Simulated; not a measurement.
# Sc2NS2 MXene monolayer in a perpendicular field

Wanted: the out-of-plane response of the Sc2NS2 MXene monolayer. A positive field points along +c.

Main program and level: unnamed code; plane-wave DFT, PBE-D3(BJ), built-in PAW, in the first sound run; inputs show where later runs differ.

This is a report of a sequence of runs, with most program output left out.

**1. Set-up**

The cell holds 5 atoms: 2 S, 2 Sc and 1 N. Its edges and angles: a = 3.155 Å, b = 3.155 Å, c = 43.244 Å, α = 90.0°, β = 90.0°, γ = 120.0°. Vacuum lies along c.

**2. Relaxing the slab**

The starting cell is a guess, so the in-plane lattice and the atoms are relaxed first, with the slab cut off from its images along the normal.

File input.yaml:

```yaml
crystal:
  lattice:
    - [3.15458, 0.0, 0.0]
    - [-1.57729, 2.7319464183, 0.0]
    - [0.0, 0.0, 43.2441631042]
  atoms:
    - { symbol: S, position: [0.3333333333, 0.6666666667, 0.4289596253] }
    - { symbol: Sc, position: [0.6666666667, 0.3333333333, 0.471216619], spin: 1.0 }
    - { symbol: "N", position: [0.0, 0.0, 0.5] }
    - { symbol: Sc, position: [0.3333333333, 0.6666666667, 0.528783381], spin: 1.0 }
    - { symbol: S, position: [0.6666666667, 0.3333333333, 0.5710403747] }
  periodic: [true, true, false]
magnetization:
  spin_polarized: true
kpoints:
  mp_grid: { grid: [12, 12, 1] }
hamiltonian:
  xc: pbe
  dispersion: d3bj
scf:
  occupations: { method: fermi_dirac, width: 0.05 }
  convergence: { dr2_threshold: 1.0e-09 }
relax:
  f_tol: 0.004
  max_steps: 90
  cell: {}
output:
  write_potential: true
  write_density: true
  volumetric_format: npy
```

Run with:

```bash
dft run input.yaml --threads 4 --pin off --max-ram 6144MiB --backend cpu --events-out ev --progress --plain --runs-dir out
```

Wall time 28 s (4 threads of AMD EPYC 9R45, shared host); peak memory 1.1 GiB.

Step by step:

| step | energy less that of the first step (eV) | largest force component (eV/Å) | volume (Å³) |
| --- | --- | --- | --- |
| 1 | 0.0000 | 1.2308 | 372.68 |
| 2 | -0.2643 | 0.6634 | 404.59 |
| 3 | -0.2016 | 1.0894 | 409.15 |
| 4 | -0.3055 | 0.0775 | 406.46 |
| 5 | -0.3061 | 0.0025 | 405.71 |
| 6* | -0.3144 | 0.0026 | 405.71 |
| 7 | -0.3144 | 0.0022 | 406.17 |
| 8* | -0.3145 | 0.0022 | 406.17 |

Relaxation steps marked * repeat the geometry before them on a plane-wave basis chosen anew for their cell, so energy and pressure can jump there. Relaxation step 3 was tried and not accepted.

Forces are held to the 12 operations that the run works with; a distortion that breaks them can't arise in this run.

| cell as run | before | after | change |
| --- | --- | --- | --- |
| a (Å) | 3.155 | 3.293 | +4.4 % |
| b (Å) | 3.155 | 3.293 | +4.4 % |

The atoms that moved most (Å, along periodic axes as changes of fractional coordinates times the final cell, across vacuum about the mean position):

| atom | dx | dy | dz | length |
| --- | --- | --- | --- | --- |
| S1 | 0.000 | 0.000 | 0.133 | 0.133 |
| S5 | 0.000 | 0.000 | -0.133 | 0.133 |
| Sc4 | 0.000 | 0.000 | 0.024 | 0.024 |
| Sc2 | 0.000 | 0.000 | -0.024 | 0.024 |

The relaxed structure:

```cif
data_structure
_symmetry_space_group_name_H-M 'P 1'
_symmetry_Int_Tables_number 1
_cell_length_a 3.2933
_cell_length_b 3.2933
_cell_length_c 43.2442
_cell_angle_alpha 90.000
_cell_angle_beta 90.000
_cell_angle_gamma 120.000
_cell_volume 406.17
loop_
_atom_site_label
_atom_site_type_symbol
_atom_site_fract_x
_atom_site_fract_y
_atom_site_fract_z
_atom_site_occupancy
S1 S 0.33333 0.66667 0.43203 1
Sc2 Sc 0.66667 0.33333 0.47066 1
N3 N 0.00000 0.00000 0.50000 1
Sc4 Sc 0.33333 0.66667 0.52934 1
S5 S 0.66667 0.33333 0.56797 1
```

This step gave:

```
energy at zero smearing : -6468.1613 eV
```

The lattice constant a goes from 3.155 to 3.293 Å.

**3. Single point, field 0**

A sawtooth potential applies the field, turning back in the middle of the vacuum. With the dipole correction the typed value is the field outside the slab. The induced dipole is small, so the SCF threshold is tight.

The cell differs from the one that the last finished run ended in (c 43.244 → 23.879 Å).

File input.yaml:

```yaml
crystal:
  lattice:
    - [3.2932554525, 0.0, 0.0]
    - [-1.6466277262, 2.852042883, 0.0]
    - [0.0, 0.0, 23.8786255291]
  atoms:
    - { symbol: S, position: [0.3333333333, 0.6666666667, 0.3769061158] }
    - { symbol: Sc, position: [0.6666666667, 0.3333333333, 0.4468581115] }
    - { symbol: "N", position: [0.0, 0.0, 0.5] }
    - { symbol: Sc, position: [0.3333333333, 0.6666666667, 0.5531418885] }
    - { symbol: S, position: [0.6666666667, 0.3333333333, 0.6230938842] }
kpoints:
  mp_grid: { grid: [18, 18, 1] }
  band_path:
    path: [[0, 0, 0], [0.5, 0, 0], [0.33333333, 0.33333333, 0], [0, 0, 0]]
    npoints: 16
hamiltonian:
  xc: pbe
  dispersion: d3bj
scf:
  occupations: { method: fermi_dirac, width: 0.02585 }
  convergence: { dr2_threshold: 1.0e-10 }
efield:
  axis: 3
  dipole_correction: true
  ramp_position: 0.97
  ramp_width: 0.06
  amplitude: 0
output:
  dos: { projected: true, e_range: [-6, 5] }
  bader: true
  write_potential: true
  write_density: true
  volumetric_format: npy
  elf: true
```

Wall time 9.4 s (4 threads); peak memory 0.67 GiB.

Numbers from this step:

```
energy at zero smearing   : -6468.1597 eV
work function, upper face : 6.782 eV
dipole along the normal   : 8.97e-8 e·Å
```

Running mean over a fixed 2.5 Å (it still follows the layers) of the planar mean; the ramp of the sawtooth is left out. The electron's electrostatic potential energy less the Fermi level by z:

| z (Å) | electron's electrostatic potential energy less the Fermi level (eV) |
| --- | --- |
| 3 | 6.78 |
| 4 | 6.78 |
| 5 | 6.78 |
| 6 | 6.76 |
| 7 | 6.21 |
| 8 | 2.05 |
| 9 | -2.29 |
| 10 | -6.89 |
| 11 | -7.19 |
| 12 | -7.44 |
| 13 | -7.06 |
| 14 | -6.77 |
| 15 | -1.66 |
| 16 | 2.65 |
| 17 | 6.39 |
| 18 | 6.77 |
| 19 | 6.78 |
| 20 | 6.78 |

The density of states has structure finer than the step of the table below, so its rows give means over 0.2 eV, whole bins alone (the curve runs from -6 to 1.99 eV). Peaks (eV: height): -3.11: 12.6, -2.47: 7.70, -2.33: 17.6, -2.20: 19.2, -1.62: 20.5, -1.42: 9.28, -1.09: 7.27.

Density of states against energy, zero at the Fermi level; means over each step:

energy (eV), density of states (states/eV a cell) and a bar:
```
     -4.6        0.0 
     -4.4        0.8 ###
     -4.2        1.4 #####
     -4.0        1.8 #######
     -3.8        2.6 ##########
     -3.6        2.7 ##########
     -3.4        3.4 #############
     -3.2        6.4 ########################
     -3.0        4.6 #################
     -2.8        2.7 ##########
     -2.6        2.8 ###########
     -2.4        7.9 ##############################
     -2.2        7.6 #############################
     -2.0        2.2 ########
     -1.8        2.8 ###########
     -1.6        6.6 #########################
     -1.4        5.5 #####################
     -1.2        5.1 ###################
     -1.0        4.7 ##################
     -0.8        3.0 ############
     -0.6        3.0 ###########
     -0.4        3.6 ##############
     -0.2        3.2 ############
      0.0        2.3 #########
      0.2        2.0 ########
      0.4        0.7 ###
      0.6        0.5 ##
      0.8        0.6 ##
      1.0        0.9 ####
      1.2        0.9 ###
      1.4        1.0 ####
      1.6        1.1 ####
      1.8        1.2 #####
```

Projected DOS per atom over height of the atomic layer and energy from the Fermi level. Layers: S Sc N Sc S from below.

Ten even steps from '_' (0.00 states/eV) to '@' (2.92 states/eV), each cell a mean:
```
__..__..__
__..__..__
__..__..__
__________
..______..
--______--
==..__..==
--______--
**......**
**......**
--......--
::::@@::::
::..**..::
--..--..--
--..++..--
....==....
__..::..__
____..____
__________
__________
__________
__________
```
Columns: height of the atomic layer (Å) from 9 to 14.9 (not evenly spaced); rows upwards: energy from the Fermi level (eV) from -5.96 to 1.96.

The electronic bands at the labelled points (eV, zero at the Fermi level):

| point | band 17 | band 18 | band 19 | band 20 | band 21 | band 22 | band 23 | band 24 |
| --- | --- | --- | --- | --- | --- | --- | --- | --- |
| Γ | 0.30 | 0.30 | 1.02 | 1.02 | 2.50 | 2.58 | 2.58 | 3.54 |
| halfway | -1.35 | -0.71 | -0.10 | 0.18 | 1.50 | 3.36 | 3.50 | 3.50 |
| M | -1.62 | -1.08 | -0.43 | -0.16 | 0.78 | 3.17 | 4.47 | 4.56 |
| halfway | -1.64 | -1.41 | -1.24 | -1.09 | 1.79 | 3.74 | 4.00 | 4.18 |
| K | -2.13 | -2.13 | -1.40 | -1.40 | 3.28 | 3.28 | 3.34 | 4.42 |
| halfway | -1.29 | -1.03 | -0.53 | -0.43 | 2.14 | 2.58 | 3.81 | 4.16 |
| Γ | 0.30 | 0.30 | 1.02 | 1.02 | 2.50 | 2.58 | 2.58 | 3.54 |

Electrostatic potential energy in the ca plane at fractional y = 0.333, with atoms of Sc and S within 0.2 Å of it. With pseudopotentials it is smooth inside the atoms' cores, unlike the true potential.

Values in eV, 5 rows by 16 columns, each cell a mean:
```
  6   6   6   6   6   5   4   1 -18 -19  -1  -2  -9 -21   3   5
  6   6   6   6   6   5   5   0 -31 -32  -2   1 -20 -32   0   5
  6   6   6   6   6   5   4   1 -19 -20  -1  -2 -10 -22   3   5
  6   6   6   6   6   5   2  -3  -2  -2  -1  -9  -2   2   5   6
  6   6   6   6   6   5   2  -3  -2  -2  -1  -9  -2   2   5   6
```
Columns run along c (16.0 Å, from fractional 0.08 to 0.75 of the cell; values clipped at the 3rd and 97th percentile), rows up along a (3.3 Å). Atoms in or near the plane, at fractional coordinates: Sc at (0.45, 0.67), S at (0.62, 0.67).

Valence density in the ca plane at fractional y = 0.333, with atoms of Sc and S within 0.2 Å of it. It is the smooth field of the valence electrons, not physical close to the nuclei.

Values in e/Å³, 5 rows by 16 columns, each cell a mean:
```
0.0 0.0 0.0 0.0 0.0 0.0 0.1 0.2 1.3 1.4 0.2 0.1 0.6 0.8 0.2 0.0
0.0 0.0 0.0 0.0 0.0 0.0 0.0 0.1 3.7 4.0 0.1 0.1 0.8 0.8 0.3 0.0
0.0 0.0 0.0 0.0 0.0 0.0 0.1 0.2 1.4 1.5 0.2 0.1 0.6 0.8 0.2 0.0
0.0 0.0 0.0 0.0 0.0 0.0 0.2 0.4 0.2 0.2 0.4 0.3 0.2 0.2 0.0 0.0
0.0 0.0 0.0 0.0 0.0 0.0 0.2 0.4 0.2 0.2 0.4 0.3 0.2 0.2 0.0 0.0
```
Columns run along c (16.0 Å, from fractional 0.08 to 0.75 of the cell), rows up along a (3.3 Å). Atoms in or near the plane, at fractional coordinates: Sc at (0.45, 0.67), S at (0.62, 0.67).

ELF in the ca plane at fractional y = 0.333, with atoms of Sc and S within 0.2 Å of it. It is the smooth field of the valence electrons, not physical close to the nuclei.

Values, 5 rows by 16 columns, each cell a mean:
```
0.00 0.00 0.00 0.00 0.09 0.35 0.28 0.52 0.24 0.15 0.45 0.76 0.83 0.37 0.02 0.00
0.00 0.00 0.00 0.00 0.01 0.08 0.26 0.46 0.30 0.14 0.67 0.35 0.85 0.54 0.05 0.00
0.00 0.00 0.00 0.00 0.09 0.35 0.29 0.54 0.24 0.15 0.46 0.75 0.83 0.38 0.02 0.00
0.00 0.00 0.00 0.03 0.35 0.73 0.60 0.15 0.53 0.25 0.15 0.45 0.31 0.05 0.00 0.00
0.00 0.00 0.00 0.03 0.36 0.75 0.62 0.15 0.54 0.25 0.13 0.42 0.28 0.04 0.00 0.00
```
Columns run along c (16.0 Å, from fractional 0.14 to 0.81 of the cell), rows up along a (3.3 Å). Atoms in or near the plane, at fractional coordinates: Sc at (0.45, 0.67), S at (0.62, 0.67).

The work function of the upper face is 6.78 eV.

**4. Single point, field 0.1 V/Å**

Edit input.yaml of step 3 so:

```diff
@@ -27,6 +27,4 @@
   ramp_width: 0.06
-  amplitude: 0
+  amplitude: 0.1
 output:
-  dos: { projected: true, e_range: [-6, 5] }
-  bader: true
   write_potential: true
@@ -34,2 +32 @@
   volumetric_format: npy
-  elf: true
```

Run time: 4.2 s. Hardware: 4 threads; peak memory 0.65 GiB.

The dipole is 0.0405 e·Å.

**5. Atoms held, field -0.1 V/Å**

Edit input.yaml of step 4 so:

```diff
@@ -27,3 +27,3 @@
   ramp_width: 0.06
-  amplitude: 0.1
+  amplitude: -0.1
 output:
```

It took 4.2 s on 4 threads; peak memory 0.64 GiB.

The dipole is -0.0405 e·Å.

**6. Atoms held, field 0.5 V/Å**

Edit input.yaml of step 5 so:

```diff
@@ -27,3 +27,3 @@
   ramp_width: 0.06
-  amplitude: -0.1
+  amplitude: 0.5
 output:
```

Elapsed: 4.5 s, on 4 threads; peak memory 0.65 GiB.

The dipole is 0.203 e·Å.

**7. Single point, field -0.3 V/Å**

Edit input.yaml of step 6 so:

```diff
@@ -27,4 +27,6 @@
   ramp_width: 0.06
-  amplitude: 0.5
+  amplitude: -0.3
 output:
+  dos: { projected: true, e_range: [-6, 5] }
+  bader: true
   write_potential: true
@@ -32 +34,2 @@
   volumetric_format: npy
+  elf: true
```

It took 10 s on 4 threads; peak memory 0.65 GiB.

The dipole is -0.122 e·Å.

**8. Response, atoms held**

This step: plane-wave DFT, PBE-D3(BJ), built-in PAW; response to a field along the normal, atoms held.

The dipoles give the slope, and the difference of two potentials shows where the field is screened.

Numbers from this step:

* equivalent conductor thickness p/(ε₀AE): 7.803 Å
* distance between the outer atoms: 5.879 Å

Table of dipole of the cell by applied field:

| applied field (V/Å) | dipole of the cell (e·Å) |
| --- | --- |
| -0.300 | -0.122 |
| -0.100 | -0.0405 |
| 0.000 | 0 |
| 0.100 | 0.0405 |
| 0.500 | 0.203 |

Local field over the applied field, running mean. From the potentials at -0.1 and 0.1 V/Å; running mean over 2.5 Å. The local field over applied field by z:

z (Å), local field over applied field and a bar:
```
     4.03      1.000 ##############################
     4.48      0.999 ##############################
     4.92      0.998 ##############################
     5.37      0.995 ##############################
     5.67      0.990 ##############################
     6.12      0.972 #############################
     6.57      0.928 ############################
     7.01      0.840 #########################
     7.46      0.708 #####################
     7.91      0.552 #################
     8.36      0.383 ###########
     8.81      0.222 #######
     9.10      0.135 ####
     9.55      0.052 #
    10.00      0.016 
    10.45      0.002 
    10.89      0.007 
    11.34      0.020 #
    11.79      0.028 #
    12.09      0.028 #
    12.54      0.020 #
    12.98      0.007 
    13.43      0.002 
    13.88      0.016 
    14.33      0.052 #
    14.77      0.135 ####
    15.07      0.222 #######
    15.52      0.383 ###########
    15.97      0.552 #################
    16.42      0.708 #####################
    16.86      0.840 #########################
    17.31      0.928 ############################
    17.76      0.972 #############################
    18.21      0.990 ##############################
    18.51      0.995 ##############################
    18.95      0.998 ##############################
    19.40      0.999 ##############################
    19.85      1.000 ##############################
```

Electrons, planar mean, per unit field. Table of induced electron density by z:

| z (Å) | induced electron density (e/Å³ per V/Å) |
| --- | --- |
| 4.03 | 5.6e-7 |
| 4.48 | 1.9e-6 |
| 4.92 | 6.1e-6 |
| 5.37 | 1.9e-5 |
| 5.67 | 4.1e-5 |
| 6.12 | 1.2e-4 |
| 6.57 | 3.4e-4 |
| 7.01 | 8.8e-4 |
| 7.46 | 0.00201 |
| 7.91 | 0.00345 |
| 8.36 | 0.00304 |
| 8.81 | 0.00134 |
| 9.10 | 0.00151 |
| 9.55 | 7.5e-4 |
| 10.00 | -4.7e-4 |
| 10.45 | -6.3e-4 |
| 10.89 | -6.2e-5 |
| 11.34 | 2.1e-4 |
| 11.79 | -6.3e-5 |
| 12.09 | 6.3e-5 |
| 12.54 | -2.1e-4 |
| 12.98 | 6.2e-5 |
| 13.43 | 6.3e-4 |
| 13.88 | 4.7e-4 |
| 14.33 | -7.5e-4 |
| 14.77 | -0.00151 |
| 15.07 | -0.00134 |
| 15.52 | -0.00304 |
| 15.97 | -0.00345 |
| 16.42 | -0.00201 |
| 16.86 | -8.8e-4 |
| 17.31 | -3.4e-4 |
| 17.76 | -1.2e-4 |
| 18.21 | -4.1e-5 |
| 18.51 | -1.9e-5 |
| 18.95 | -6.1e-6 |
| 19.40 | -1.9e-6 |
| 19.85 | -5.6e-7 |

By hand: between -0.1 and 0.1 V/Å the dipole changes by 0.08101 e·Å, a slope of 0.4050 e·Å²/V. A perfect conductor of thickness t has p = ε₀AEt, so t = 180.95 × 0.4050 / 9.393 = 7.80 Å (e/ε₀ = 180.95 V·Å, A in Å²).

The induced dipole is that of a conductor 7.80 Å thick.

**9. Relaxing in the field, field 0.1 V/Å**

This step: plane-wave DFT, PBE-D3(BJ), built-in PAW.

Now the atoms may follow the field. A weak field makes forces of meV/Å to tens of meV/Å, so the force tolerance is set well below the usual one.

input.yaml, the sections that differ from step 7:

```yaml
kpoints:
  mp_grid: { grid: [12, 12, 1] }
efield:
  axis: 3
  dipole_correction: true
  ramp_position: 0.97
  ramp_width: 0.06
  amplitude: 0.1
relax:
  f_tol: 0.001
  max_steps: 60
output:
  write_potential: true
  write_density: true
  volumetric_format: npy
# crystal, hamiltonian, scf: as in step 7
```

Wall time 3.4 s (4 threads); peak memory 0.56 GiB.

No atom moved by 0.005 Å in the relaxation.

This step gave:

```
energy at zero smearing : -6468.1660 eV
dipole along the normal : 0.04071 e·Å
```

The relaxation took 3 steps and lowered the energy by 6.6e-6 eV; the largest force on the free atoms ends at 0.001 eV/Å.

The dipole is 0.0407 e·Å.

**10. Field on, atoms free, field -0.1 V/Å**

The opposite sign, again from the field-free geometry; the difference of the two cancels what relaxes without a field.

Edit input.yaml of step 9 so:

```diff
@@ -24,3 +24,3 @@
   ramp_width: 0.06
-  amplitude: 0.1
+  amplitude: -0.1
 relax:
```

The job ended after 3.4 s (4 threads; peak memory 0.57 GiB; 13 s of CPU time).

No atom moved by 0.005 Å in the relaxation.

This step gave:

```
dipole along the normal : -0.04071 e·Å
```

The relaxation took 3 steps and lowered the energy by 6.6e-6 eV; the largest force on the free atoms ends at 1.0e-3 eV/Å.

The dipole is -0.0407 e·Å.

**11. Response, atoms relaxed**

This step: plane-wave DFT, PBE-D3(BJ), built-in PAW; response to a field along the normal, atoms relaxed.

The same analysis on the two relaxed runs holds the ionic part too; their mesh is coarser, so small differences from the held value can come from that.

This step gave:

```yaml
equivalent_conductor_thickness_p_eps_0ae: 7.842 Å
```

The dipole of the cell by applied field:

| applied field (V/Å) | dipole of the cell (e·Å) |
| --- | --- |
| -0.1000 | -0.0407 |
| 0.1000 | 0.0407 |

(Part 1 of 2 ends here.)

[Logs are printed without paths, hosts, clocks, repeated set-up lines and the standing remarks that a program may print on its own settings, such as how far it seeks lower states.]

[Hosts, paths, dates, database ids (printed as entryN), source tags and the programs' standing remarks are cut or masked in the printed files.]

[Maps of the electrostatic potential energy from the program leave out the sawtooth potential of an applied field or a dipole correction, so their vacuum need not be flat; planar profiles and work functions include it.]

[The density of states shown here was stored with 400 of the rows of the run's finer table, so its peaks can read low, often by over a quarter, or be missed, and its means over a window can be off by a tenth or more.]
